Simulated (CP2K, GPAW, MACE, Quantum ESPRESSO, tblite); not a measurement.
# Predicting plane-wave site energies from GPAW dzp, PBE: a vacancy of Ti in random cubic perovskite-type alloy of BaTiO3 and PbTiO3 (40 atoms)

The cell holds 40 atoms: 3 Pb, 8 Ti, 24 O and 5 Ba. Cell: a = 7.978 Å, b = 7.978 Å, c = 7.978 Å, α = 90.0°, β = 90.0°, γ = 90.0°. It derives from BaTiO3 (cubic perovskite-type), repeated 2×2×2. Cubic perovskite-type BaTiO3, 2 x 2 x 2 conventional cells, 3 of 8 Ba sites given to Pb at random (x = 0.375), lattice by Vegard's rule (cell 3.989, 3.989, 3.989, 90, 90, 90); not relaxed, displaced by a Gaussian of 0.02 Å. Then the atoms were relaxed with MACE MP-0b3 medium in the fixed cell.

Calculated with Quantum ESPRESSO 7.5: PBE; plane waves, SSSP efficiency, 60/480 Ry; k-points Γ. The cheaper level is PBE; dzp orbitals, PAW, h 0.18 Å; k-points Γ. Each row is one cell with a vacancy of Ti, relaxed with MACE MP-0b3 medium; both levels solve the same cells, and energies are counted from site Ti12 at each level.

| energy from GPAW dzp, PBE (eV) | energy from plane waves (eV) | site |
| --- | --- | --- |
| 0.000 | 0 | Ti12 |
| 0.045 | 0.004660 | Ti32 |
| 0.061 | ? | ? |
| 0.149 | 0.1382 | Ti2 |
| 0.412 | 0.3942 | Ti37 |

Task: Fit a straight line to the rows given and interpolate to the withheld row.

Worked fit:

Take u as the energy from GPAW dzp, PBE and v as that from plane waves.

| u (eV) | v (eV) |
| --- | --- |
| 0 | 0 |
| 0.0451810 | 0.00466000 |
| 0.149348 | 0.138213 |
| 0.412065 | 0.394166 |

With n = 4: mean u = 0.151649, mean v = 0.134260, Σ(u − ū)² = 0.10215, Σ(u − ū)(v − v̄) = 0.10183. Slope b = 0.10183 / 0.10215 = 0.99685; intercept a = v̄ − b ū = -0.016912.

At the withheld site u = 0.06060, and v = a + b u.

Prediction at 0.061: 0.04349 eV. The run gave 0.01569 eV, so the fit is high by 0.028 eV (7.1 % of the range of the table).

The slope of 1.00 says that GPAW dzp, PBE spreads the sites about as widely as plane waves do. Taken as it stands, without the line, its value misses the withheld site by 0.045 eV. Among the rows given, the largest miss of the fit is at 0.045, by 0.023 eV (6.0 % of the range of the table).

Limits: Few sites, one cell. The geometries are those of MACE MP-0b3 medium, not of DFT.

Wall times in the study that this comes from, which may hold more runs than are used here, on shared hosts:

| program | run | level | formula | atoms | k-mesh | basis | hardware | runs | wall time |
| --- | --- | --- | --- | --- | --- | --- | --- | --- | --- |
| Quantum ESPRESSO's pw.x | SCF | PBE | Ba5Ti8Pb3O24 | 40 | 1×1×1 | – | 2 MPI ranks of Arm Neoverse V1 | 1 | 2.9 min |
| Quantum ESPRESSO's pw.x | SCF | PBE | Ba5Ti7Pb3O24 | 39 | 1×1×1 | – | 2 MPI ranks of Arm Neoverse V1 | 5 | 4.9 to 5.3 min each |

[Hosts, paths, dates, database ids (printed as entryN), source tags and the programs' standing remarks are cut or masked in the printed files.]
